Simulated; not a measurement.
**ZrCuAg in the AlB2 type: electron–phonon coupling and resistivity**

Wanted: the electron–phonon coupling λ, α²F(ω) and the phonon-limited resistivity of ZrCuAg in the AlB2 type, on meshes from cheap to dear.

Method: DFT PBEsol, scalar-relativistic, plane waves, PAW; PAW set soft_1.

The structure was built from a prototype and need not be the compound's stable phase.

### 1. The starting structure

Symmetry: P-6m2, No. 187, hexagonal system. Conventional cell: a = 3.855 Å, b = 3.855 Å, c = 4.048 Å, α = 90.00°, β = 90.00°, γ = 120.00°. Zr has 6 Cu at 3.01 Å and 6 Ag at 3.01 Å nearest. Nearest to Cu lie 3 Ag at 2.23 Å and 6 Zr at 3.01 Å. Nearest to Ag lie 3 Cu at 2.23 Å and 6 Zr at 3.01 Å. Farther neighbours are not listed.

### 2. Rough relaxation

Large forces or a large pressure at the start call for a first relaxation with loose thresholds.

input.yaml reads:

```yaml
crystal:
  lattice:
    - [3.85539, 0.0, 0.0]
    - [-1.9277, 3.33887, 0.0]
    - [0.0, 0.0, 4.04816]
  atoms:
    - { symbol: Zr, position: [0.0, 0.0, 0.0] }
    - { symbol: Cu, position: [0.33333333, 0.66666667, 0.5] }
    - { symbol: Ag, position: [0.66666667, 0.33333333, 0.5] }
kpoints:
  mp_grid: { grid: [6, 6, 6] }
hamiltonian:
  xc: pbesol
  pseudopotentials: { kind: paw, paw: { folder: soft_1 }, xc_functional: pbe }
scf:
  occupations: { method: gaussian, width: 0.1 }
output:
  forces: true
  stress: true
  eigenvalues: true
relax:
  adjacent_minimum: "off"
  f_tol: 0.05
  max_steps: 80
  cell: { stress_tol: 0.5 }
```

The run is started by

```bash
$ dft run input.yaml --threads 4 --pin off --max-ram 12288MiB --backend cpu --events-out ev --progress --plain --runs-dir out
```

Numbers of over 12 decimals in the logs are rounded to 6 here.

Log:

```text
The last accepted step is kept in <dir> (removed where the run ends without a failure and the disk answers)
Engine: dft, x86_64-unknown-linux-gnu
Pseudopotentials: kind: paw
Pseudopotential: Zr, paw, valence charge 12, recommended cutoff 420 eV (normal), soft_1/Zr.paw
Pseudopotential: Cu, paw, valence charge 19, recommended cutoff 420 eV (normal), soft_1/Cu.paw
Pseudopotential: Ag, paw, valence charge 19, recommended cutoff 420 eV (normal), soft_1/Ag.paw
Functional definition: PBEsol
  exchange = pbesol_x
  correlation = pbesol_c
Crystal: 3 atoms, lattice volume = 52.111 Å³
Basis set: ecut = 420 eV, 1033 PW (Γ), exchange–correlation on 54×54×60 points (8 copies of the dense FFT grid, shifted against one another)
Bands: 30, of which v1, the nominal top of the filled ones, is band 25 counted from 1 (24 counted from 0)
Symmetry: 12 space group operations
Space group: P-6m2 (ITA 187), of the structure as read, at distance tolerance 3.7e-5 Å
k-points: 28 of 216 (time reversal used)
Non-local potential: Zr, projectors of the file, l = 0: 3, l = 1: 2, l = 2: 2, l = 3: 1
Non-local potential: Cu, projectors of the file, l = 0: 3, l = 1: 2, l = 2: 3, l = 3: 1
Non-local potential: Ag, projectors of the file, l = 0: 3, l = 1: 2, l = 2: 2, l = 3: 1
PAW form: soft (Blöchl's): semilocal exchange-correlation on the pseudo side does not see the compensation charge
PAW frozen core: Zr, regenerated for the run's functional, and the local potential with it (the file was generated under x = pbe(κ = 0.804, μ = 0.219515), c = pbe(β = 0.066725))
PAW frozen core: Cu, regenerated for the run's functional, and the local potential with it (the file was generated under x = pbe(κ = 0.804, μ = 0.219515), c = pbe(β = 0.066725))
PAW frozen core: Ag, regenerated for the run's functional, and the local potential with it (the file was generated under x = pbe(κ = 0.804, μ = 0.219515), c = pbe(β = 0.066725))
PAW one-centre angular grid: Zr, 590 points (default); XC on 64 Gauss nodes
PAW one-centre angular grid: Cu, 590 points (default); XC on 64 Gauss nodes
PAW one-centre angular grid: Ag, 590 points (default); XC on 64 Gauss nodes
Initial density: superposition of atomic densities (chi_scale 0.1, normalization cell, long waves kept (reshape's long-wave potential 0.00 eV rms))
Initial wavefunctions: pseudopotential atomic-orbital guess
Functional: x = pbesol(κ = 0.804, μ = 0.123457), c = pbesol(β = 0.046)
SCF iter   1: F=—  HF=-18247.028564 eV  |F-HF|=—  |Δ(HF+E_count)|=         —  Δρ=5.61e-1  dr2=1.52e2  ethr=3.10e-3  ⟨swp⟩=4.8  Hψ=2769  notcnv=0
preconditioner: auto → Kerker (q_TF=auto, 2.710 Å⁻¹)  [metal: Δε(μ)=0.030 eV  Ē_g=4.713 eV  σ=0.100 eV  W_gap=0.16  n_scr=20 (ndim 8)  ℏωp=26.2 eV  f_vac=0.000  D(μ)=7.55/eV (n_scr^D=120)]
SCF iter   2: F=—  HF=-18240.133098 eV  |F-HF|=—  |Δ(HF+E_count)|=    6.90e0  Δρ=2.20e-1  dr2=2.72e1  ethr=3.10e-3  ⟨swp⟩=2.2  Hψ=1910  notcnv=0  defer=1
SCF iter   3: F=—  HF=-18238.642791 eV  |F-HF|=—  |Δ(HF+E_count)|=    1.49e0  Δρ=8.48e-2  dr2=4.89e0  ethr=3.10e-3  ⟨swp⟩=2.1  Hψ=1249  notcnv=0  defer=4
SCF iter   4: F=—  HF=-18238.281238 eV  |F-HF|=—  |Δ(HF+E_count)|=   3.62e-1  Δρ=3.52e-2  dr2=8.60e-1  ethr=3.10e-3  ⟨swp⟩=2.0  Hψ=1081  notcnv=0  defer=4
SCF iter   5: F=—  HF=-18238.192846 eV  |F-HF|=—  |Δ(HF+E_count)|=   8.84e-2  Δρ=1.02e-2  dr2=1.02e-1  ethr=1.72e-3  ⟨swp⟩=2.0  Hψ=1069  notcnv=0  defer=7
SCF iter   6: F=—  HF=-18238.176669 eV  |F-HF|=—  |Δ(HF+E_count)|=   1.62e-2  Δρ=5.02e-3  dr2=1.42e-2  ethr=2.04e-4  ⟨swp⟩=1.5  Hψ=975  notcnv=0  defer=7
SCF iter   7: F=—  HF=-18238.175770 eV  |F-HF|=—  |Δ(HF+E_count)|=   8.99e-4  Δρ=1.22e-3  dr2=9.18e-4  ethr=2.85e-5  ⟨swp⟩=2.0  Hψ=976  notcnv=0  defer=7
SCF iter   8: F=—  HF=-18238.175429 eV  |F-HF|=—  |Δ(HF+E_count)|=   3.41e-4  Δρ=4.23e-4  dr2=7.54e-5  ethr=1.84e-6  ⟨swp⟩=2.1  Hψ=1481  notcnv=0  defer=7
SCF iter   9: F=—  HF=-18238.175441 eV  |F-HF|=—  |Δ(HF+E_count)|=   1.17e-5  Δρ=3.53e-4  dr2=5.86e-5  ethr=1.51e-7  ⟨swp⟩=2.0  Hψ=1414  notcnv=0  defer=7
SCF iter  10: F=—  HF=-18238.175433 eV  |F-HF|=—  |Δ(HF+E_count)|=   8.29e-6  Δρ=1.35e-4  dr2=9.38e-6  ethr=1.17e-7  ⟨swp⟩=1.2  Hψ=837  notcnv=0  defer=7
SCF iter  11: F=-18238.175431 eV  HF=-18238.175431 eV  |F-HF|=7.57e-8  |Δ(HF+E_count)|=   1.22e-6  Δρ=1.12e-5  dr2=9.03e-8  ethr=2.00e-10  ⟨swp⟩=5.5  Hψ=3716  notcnv=0
SCF 1 converged in 11 iterations: F = -18238.175431 eV  dr2 = 9.03e-8
  greatest PAW one-centre occupation: 1.002 electrons in one spin orbital (limit 2), on the Ag atom at site 2 (counted from 0), in its partial waves of l = 0
relax step   1: F+E_penalty+E_count = -18238.17543122 eV  Δ(F+E_penalty+E_count) = +0.000e0 eV  max|allowed force component| = 5.320e-17 eV/Å  Δτ_max = 0.0000 Å  P = +13.106 GPa  Ω = 52.111 Å³  (11 SCF iters, dr2 threshold 1.00e-7 eV, accepted)
Crystal: 3 atoms, lattice volume = 53.865 Å³
Basis set: ecut = 420 eV, 1057 PW (Γ), exchange–correlation on 54×54×60 points (8 copies of the dense FFT grid, shifted against one another)
Initial density: handed on by an earlier stage of this run
Initial wavefunctions: those handed on with the density
iter 1 solved again at ethr=1.22e-4 eV; its pass at ethr=3.10e-3 eV (dr2=6.08e-2 eV) is discarded
SCF iter   1: F=—  HF=-18238.847526 eV  |F-HF|=—  |Δ(HF+E_count)|=         —  Δρ=8.44e-3  dr2=6.07e-2  ethr=1.22e-4  ⟨swp⟩=1.0  Hψ=4577  notcnv=0
preconditioner: auto → Resta (q_TF=auto, 2.695 Å⁻¹)  ε∞=8.3  [insulator: Δε(μ)=0.114 eV  Ē_g=10.599 eV  σ=0.100 eV  W_gap=0.54  n_scr=20 (ndim 8)  ℏωp=28.6 eV  f_vac=0.000  D(μ)=3.09/eV (n_scr^D=26)  ε∞_Penn≈8.3]
SCF iter   2: F=—  HF=-18238.837495 eV  |F-HF|=—  |Δ(HF+E_count)|=   1.00e-2  Δρ=3.75e-3  dr2=1.39e-2  ethr=1.21e-4  ⟨swp⟩=1.0  Hψ=841  notcnv=0
SCF iter   3: F=—  HF=-18238.834437 eV  |F-HF|=—  |Δ(HF+E_count)|=   3.06e-3  Δρ=1.65e-3  dr2=1.18e-3  ethr=2.78e-5  ⟨swp⟩=2.0  Hψ=1141  notcnv=0
SCF iter   4: F=—  HF=-18238.834133 eV  |F-HF|=—  |Δ(HF+E_count)|=   3.05e-4  Δρ=7.92e-4  dr2=2.35e-4  ethr=2.37e-6  ⟨swp⟩=2.0  Hψ=1486  notcnv=0
SCF iter   5: F=—  HF=-18238.834090 eV  |F-HF|=—  |Δ(HF+E_count)|=   4.25e-5  Δρ=2.00e-4  dr2=1.67e-5  ethr=4.71e-7  ⟨swp⟩=2.0  Hψ=950  notcnv=0
SCF iter   6: F=—  HF=-18238.834086 eV  |F-HF|=—  |Δ(HF+E_count)|=   3.75e-6  Δρ=4.22e-5  dr2=1.05e-6  ethr=3.35e-8  ⟨swp⟩=2.1  Hψ=1378  notcnv=0
SCF iter   7: F=-18238.834086 eV  HF=-18238.834086 eV  |F-HF|=1.40e-7  |Δ(HF+E_count)|=   1.88e-7  Δρ=1.75e-5  dr2=1.68e-7  ethr=6.00e-10  ⟨swp⟩=5.2  Hψ=3519  notcnv=0
SCF 2 converged in 7 iterations: F = -18238.834086 eV  dr2 = 1.68e-7
[...]
[... from here on, the SCF cycles and remarks between the steps are left out ...]
relax step   4: F+E_penalty+E_count = -18239.46998156 eV  Δ(F+E_penalty+E_count) = -2.949e-1 eV  max|allowed force component| = 4.337e-17 eV/Å  Δτ_max = 0.0000 Å  P = +0.994 GPa  Ω = 52.341 Å³  energy of the carried Pulay correction = -6.533e-4 eV  (8 SCF iters, dr2 threshold 3.00e-7 eV, accepted)
relax step   5: F+E_penalty+E_count = -18239.72661443 eV  Δ(F+E_penalty+E_count) = -2.566e-1 eV  max|allowed force component| = 3.277e-17 eV/Å  Δτ_max = 0.0000 Å  P = +0.781 GPa  Ω = 51.168 Å³  energy of the carried Pulay correction = -3.012e-4 eV  (7 SCF iters, dr2 threshold 3.00e-7 eV, accepted)
relax step   6: F+E_penalty+E_count = -18239.90144413 eV  Δ(F+E_penalty+E_count) = -1.748e-1 eV  max|allowed force component| = 1.489e-17 eV/Å  Δτ_max = 0.0000 Å  P = +1.357 GPa  Ω = 49.813 Å³  energy of the carried Pulay correction = +1.488e-4 eV  (8 SCF iters, dr2 threshold 3.00e-7 eV, accepted)
relax step   7: F+E_penalty+E_count = -18240.01542724 eV  Δ(F+E_penalty+E_count) = -1.140e-1 eV  max|allowed force component| = 1.756e-17 eV/Å  Δτ_max = 0.0000 Å  P = +1.598 GPa  Ω = 48.577 Å³  energy of the carried Pulay correction = +5.550e-4 eV  (8 SCF iters, dr2 threshold 3.00e-7 eV, accepted)
relax step   8: F+E_penalty+E_count = -18240.01289177 eV  Δ(F+E_penalty+E_count) = +2.535e-3 eV  max|allowed force component| = 8.047e-18 eV/Å  Δτ_max = 0.0000 Å  P = -2.191 GPa  Ω = 49.648 Å³  energy of the carried Pulay correction = +8.054e-6 eV  (6 SCF iters, dr2 threshold 3.00e-7 eV, rejected (line search))
relax step   9: F+E_penalty+E_count = -18240.02030075 eV  Δ(F+E_penalty+E_count) = -4.874e-3 eV  max|allowed force component| = 1.130e-17 eV/Å  Δτ_max = 0.0000 Å  P = -0.001 GPa  Ω = 48.985 Å³  energy of the carried Pulay correction = +3.387e-4 eV  (9 SCF iters, accepted)
relax step  10: F+E_penalty+E_count = -18240.04965417 eV  Δ(F+E_penalty+E_count) = -2.935e-2 eV  max|allowed force component| = 1.337e-17 eV/Å  Δτ_max = 0.0000 Å  P = +1.033 GPa  Ω = 48.985 Å³  stress off target by 1.56e0 GPa  SCF on the basis re-selected at this cell (its energy is not comparable with the rows above)  (8 SCF iters)
relax step  11: F+E_penalty+E_count = -18240.05191982 eV  Δ(F+E_penalty+E_count) = -2.266e-3 eV  max|allowed force component| = 8.963e-18 eV/Å  Δτ_max = 0.0000 Å  P = +0.137 GPa  Ω = 49.274 Å³  energy of the carried Pulay correction = -1.164e-4 eV  (6 SCF iters, dr2 threshold 3.00e-7 eV, accepted)
iter 1 solved again at ethr=3.69e-8 eV; its pass at ethr=3.10e-3 eV (dr2=1.85e-5 eV) is discarded
SCF iter   1: F=—  HF=-18240.052043 eV  |F-HF|=—  |Δ(HF+E_count)|=         —  Δρ=1.76e-4  dr2=3.29e-7  ethr=3.69e-8  ⟨swp⟩=3.0  Hψ=5201  notcnv=0
preconditioner: auto → none  [metal: Δε(μ)=0.034 eV  Ē_g=10.913 eV  σ=0.100 eV  W_gap=0.18  n_scr=8 (ndim 8)  ℏωp=29.9 eV  f_vac=0.000  D(μ)=2.31/eV (n_scr^D=26)]
SCF iter   2: F=—  HF=-18240.052039 eV  |F-HF|=—  |Δ(HF+E_count)|=   4.62e-6  Δρ=8.79e-5  dr2=8.54e-8  ethr=6.57e-10  ⟨swp⟩=1.1  Hψ=842  notcnv=0
SCF iter   3: F=—  HF=-18240.052040 eV  |F-HF|=—  |Δ(HF+E_count)|=   1.06e-6  Δρ=7.13e-6  dr2=1.55e-8  ethr=1.71e-10  ⟨swp⟩=1.4  Hψ=944  notcnv=0
iter 4 did not close the SCF: its close was put off for the readings that it lacked (scf_convergence_deferred on its scf_iter line)
SCF iter   4: F=-18240.052040 eV  HF=-18240.052040 eV  |F-HF|=2.18e-11  |Δ(HF+E_count)|=   2.41e-9  Δρ=5.66e-7  dr2=3.05e-11  ethr=3.11e-11  ⟨swp⟩=2.1  Hψ=1207  notcnv=0
iter 5 did not close the SCF: its close was put off for the readings that it lacked (scf_convergence_deferred on its scf_iter line)
SCF iter   5: F=-18240.052040 eV  HF=-18240.052040 eV  |F-HF|=7.28e-12  |Δ(HF+E_count)|=  2.91e-11  Δρ=1.13e-7  dr2=4.13e-12  ethr=1.00e-12  ⟨swp⟩=1.0  Hψ=840  notcnv=0
iter 6 did not close the SCF: its close was put off for the readings that it lacked (scf_convergence_deferred on its scf_iter line)
SCF iter   6: F=-18240.052040 eV  HF=-18240.052040 eV  |F-HF|=7.28e-12  |Δ(HF+E_count)|=  3.64e-12  Δρ=4.54e-8  dr2=3.14e-13  ethr=1.00e-12  ⟨swp⟩=1.0  Hψ=840  notcnv=0
iter 7 did not close the SCF: its close was put off for the readings that it lacked (scf_convergence_deferred on its scf_iter line)
SCF iter   7: F=-18240.052040 eV  HF=-18240.052040 eV  |F-HF|=3.64e-12  |Δ(HF+E_count)|=  7.28e-12  Δρ=1.44e-8  dr2=2.28e-14  ethr=1.00e-12  ⟨swp⟩=1.0  Hψ=840  notcnv=0
SCF iter   8: F=-18240.052040 eV  HF=-18240.052040 eV  |F-HF|=0.00e0  |Δ(HF+E_count)|=  3.64e-12  Δρ=2.81e-9  dr2=3.02e-15  ethr=1.00e-12  ⟨swp⟩=1.1  Hψ=1794  notcnv=0
SCF 12 converged in 8 iterations: F = -18240.052040 eV  dr2 = 3.02e-15
relax step  12: F+E_penalty+E_count = -18240.05203972 eV  Δ(F+E_penalty+E_count) = -1.199e-4 eV  max|allowed force component| = 6.698e-18 eV/Å  Δτ_max = 0.0000 Å  P = +0.135 GPa  Ω = 49.274 Å³  stress off target by 2.34e-1 GPa  SCF on the basis re-selected at this cell (its energy is not comparable with the rows above)  (8 SCF iters)
basis re-selected at this cell: Δ(F+E_penalty+E_count) = -1.199e-4 eV, ΔP = -0.002 GPa vs the last step (what re-selecting the basis moved, of the pressure what is left beyond the Pulay correction that the steps carried, after the strain that the cell walked since its last selection, with what the two solves' SCF thresholds leave and, on support functions, any second-order correction that the steps lacked; it is no m [...]
SCF converged after 8 iterations
Free energy (F): -18240.052040 eV
Harris-Foulkes:  -18240.052040 eV  (|F-HF|=0.00e0)
Internal energy: -18240.040500 eV  (E = F + TS)
E sigma→0 (E₀):  -18240.046270 eV
Entropy (-TS):   -0.011540 eV (-3.847 meV/atom)
Fermi energy:    16.499221 eV
--- Per-component energies (eV) ---
  E_band       = -692.466894
  E_kinetic    = 1046.769092
  E_local      = -7905.324399  (includes V_loc(G=0)·N_el)
  E_nonlocal   = 998.158366
  E_hartree    = 3485.998413
  E_xc         = -382.238426
  E_vxc        = -474.769750  (∫ρ·V_xc dr)
  E_paw        = -8572.769828  (= ΣΔE_a)
  E_vpaw       = -1329.298337  (= ΣTr[D̂ρ^β])
  E_aug_tail   = 0.001312  (compensation charges beyond the density's cutoff)
  E_ewald      = -6911.329694
  E_core_change = 0.694664  (= ΣΔE_core)
  E_smearing   = -0.011540  (= −TS)
  E_closure    = -0.000000  (closes the sum)
  Σ components = -18240.052040   (vs F -18240.052040, Δ=0.00e0)
--- Forces (eV/Å), atoms counted from 1 ---
  atom   1  Zr    -0.00000000    -0.00000000    -0.00000000
  atom   2  Cu    -0.00000000     0.00000000     0.00000000
  atom   3  Ag     0.00000000     0.00000000     0.00000000
  max |Σ_I F_I| component: 8.53e-18 eV/Å
--- Stress (GPa, compression-positive) ---
        0.233656       0.000000       0.000000
        0.000000       0.233656      -0.000000
        0.000000      -0.000000      -0.060859
  P = ⅓ Tr σ = 0.1355 GPa (1.355 kbar)
--- Band table (eV; the first three rows and the last of 28) ---
  k-point 0: bands = [... 21 lower, 14.0784, 14.0784, 15.4661, 15.4692, 15.4692, 20.7200, 20.7200, 20.8562, ... 1 higher]
  k-point 1: bands = [... 21 lower, 13.9034, 13.9034, 16.2962, 16.2962, 16.4991, 19.1426, 19.1426, 21.0862, ... 1 higher]
  k-point 2: bands = [... 21 lower, 13.6584, 14.0450, 17.6932, 17.6932, 17.7366, 18.0100, 18.0100, 21.8243, ... 1 higher]
  k-point 27: bands = [... 21 lower, 14.2550, 15.0720, 15.1575, 16.4518, 16.6265, 18.4045, 20.3599, 21.1244, ... 1 higher]
--- Relaxed structure (10 steps of the walk, 9 accepted, 2 SCFs on fresh bases) ---
  F+E_penalty+E_count = -18240.05203972 eV   max|allowed force component| = 6.698e-18 eV/Å   (the final SCF, on the basis selected at the relaxed cell)
  cell:  # Å, volume = 49.2743 Å³
    - [4.468279, 3.3456540102584935e-6, -9.778130140916896e-18]
    - [-2.234142, 3.869641, 4.889071411012727e-18]
    - [-1.026703127635776e-17, 0, 2.849767]
  atoms:
    - { symbol: Zr, position: [0, 0, 0] }
    - { symbol: Cu, position: [0.333333, 0.666667, 0.5] }
    - { symbol: Ag, position: [0.666667, 0.333333, 0.5] }
```

Wall time 12 s (4 threads of AMD EPYC 9B14 (Zen 4), shared host); peak memory 0.48 GiB.

The steps of the relaxation:

```csv
step,energy less that of the first step (eV),largest force component (eV/Å),pressure (GPa),volume (Å³)
1,0.0000,0.0000,13.11,52.11
2,-0.6587,0.0000,3.31,53.86
3,-0.9997,0.0000,1.81,53.20
4,-1.2946,0.0000,0.99,52.34
5,-1.5512,0.0000,0.78,51.17
6,-1.7260,0.0000,1.36,49.81
7,-1.8400,0.0000,1.60,48.58
8,-1.8375,0.0000,-2.19,49.65
9,-1.8449,0.0000,0.00,48.98
10*,-1.8742,0.0000,1.03,48.98
11,-1.8765,0.0000,0.14,49.27
12*,-1.8766,0.0000,0.14,49.27
```

Relaxation steps marked * repeat the geometry before them on a plane-wave basis chosen anew for their cell, so energy and pressure can jump there. Relaxation step 8 was tried and not accepted.

The run keeps the 12 symmetry operations that it works with, so distortions that break them were not tested.

```csv
cell as run,before,after,change
a (Å),3.855,4.468,+15.9 %
b (Å),3.855,4.468,+15.9 %
c (Å),4.048,2.850,-29.6 %
volume (Å³/atom),17.37,16.42,-5.4 %
```

The relaxed structure:

```cif
data_structure
_symmetry_space_group_name_H-M 'P 1'
_symmetry_Int_Tables_number 1
_cell_length_a 4.4683
_cell_length_b 4.4683
_cell_length_c 2.8498
_cell_angle_alpha 90.000
_cell_angle_beta 90.000
_cell_angle_gamma 120.000
_cell_volume 49.27
loop_
_atom_site_label
_atom_site_type_symbol
_atom_site_fract_x
_atom_site_fract_y
_atom_site_fract_z
_atom_site_occupancy
Zr1 Zr 0.00000 0.00000 0.00000 1
Cu2 Cu 0.33333 0.66667 0.50000 1
Ag3 Ag 0.66667 0.33333 0.50000 1
```

This step gave:

| Quantity | Value |
| --- | --- |
| pressure | 0.1355 GPa |
| volume per atom | 16.42 Å³/atom |
| metallic on mesh | yes |
| gap on the k-mesh | 0 eV |

The largest force is now zero by symmetry and the largest stress component 0.23 GPa.

### 3. Relaxation

Lattice constant and positions set the bands and the force constants, so the cell is relaxed first.

input.yaml, the sections that differ from step 2:

```yaml
crystal:
  lattice:
    - [4.4682786324, 3.3457e-06, 0.0]
    - [-2.2341422136, 3.869641134, 0.0]
    - [0.0, 0.0, 2.8497667119]
  atoms:
    - { symbol: Zr, position: [0.0, 0.0, 0.0] }
    - { symbol: Cu, position: [0.3333333333, 0.6666666667, 0.5] }
    - { symbol: Ag, position: [0.6666666667, 0.3333333333, 0.5] }
kpoints:
  mp_grid: { grid: [9, 9, 10] }
relax:
  adjacent_minimum: "off"
  f_tol: 0.005
  max_steps: 80
  cell: { stress_tol: 0.05 }
# hamiltonian, scf, output: as in step 2
```

Log:

```text
[the first part of the log is left out]
  E_paw        = -8573.325948  (= ΣΔE_a)
  E_vpaw       = -1330.277313  (= ΣTr[D̂ρ^β])
  E_aug_tail   = 0.001378  (compensation charges beyond the density's cutoff)
  E_ewald      = -6915.184886
  E_core_change = 0.694664  (= ΣΔE_core)
  E_smearing   = -0.012463  (= −TS)
  E_closure    = -0.000000  (closes the sum)
  Σ components = -18240.092140   (vs F -18240.092140, Δ=0.00e0)
[...]
--- Stress (GPa, compression-positive) ---
       -0.028455      -0.000000       0.000000
       -0.000000      -0.028455       0.000000
        0.000000       0.000000      -0.017909
  P = ⅓ Tr σ = -0.0249 GPa (-0.249 kbar)
--- Band table (eV; the first three rows and the last of 72) ---
[...]
--- Relaxed structure (3 steps of the walk, 3 accepted, 1 SCFs on fresh bases) ---
[...]
cell:  # Å, volume = 49.2611 Å³
    - [4.498968, 3.3686437731460493e-6, 0]
    - [-2.249487, 3.896219, 5.007119746898709e-19]
    - [0, 3.6874538705356126e-19, 2.810265]
  atoms:
    - { symbol: Zr, position: [0, 0, 0] }
    - { symbol: Cu, position: [0.333333, 0.666667, 0.500000] }
    - { symbol: Ag, position: [0.666667, 0.333333, 0.500000] }
```

Wall time 8.1 s (4 threads); peak memory 0.55 GiB.

Step by step:

```csv
step,energy less that of the first step (eV),largest force component (eV/Å),pressure (GPa),volume (Å³)
1,0.0000,0.0000,0.23,49.27
2,-0.0042,0.0000,0.09,49.24
3,-0.0046,0.0000,-0.02,49.26
4,-0.0046,0.0000,-0.02,49.26
```

The log counts 1 steps on a newly chosen plane-wave basis, not all of them marked here; energy and pressure can jump at such steps.

```csv
"conventional cell, symmetrised",before,after,change
a (Å),4.468,4.499,+0.7 %
b (Å),4.468,4.499,+0.7 %
c (Å),2.850,2.810,-1.4 %
volume (Å³/atom),16.42,16.42,-0.0 %
```

Final coordinates:

```xyz
3
Lattice="4.4990 0.0000 0.0000 -2.2495 3.8962 0.0000 0.0000 0.0000 2.8103" Properties=species:S:1:pos:R:3 pbc="T T T"
Zr    0.0000    0.0000    0.0000
Cu    0.0000    2.5975    1.4051
Ag    2.2495    1.2987    1.4051
```

Numbers from this step:

```yaml
pressure: -0.02494 GPa
```

The largest force is now zero by symmetry and the largest stress component 0.028 GPa.

(Part 1 of 4 ends here.)

[Logs are printed without paths, hosts, clocks, repeated set-up lines and the standing remarks that a program may print on its own settings, such as how far it seeks lower states.]

[Hosts, paths, dates, database ids (printed as entryN), source tags and the programs' standing remarks are cut or masked in the printed files.]
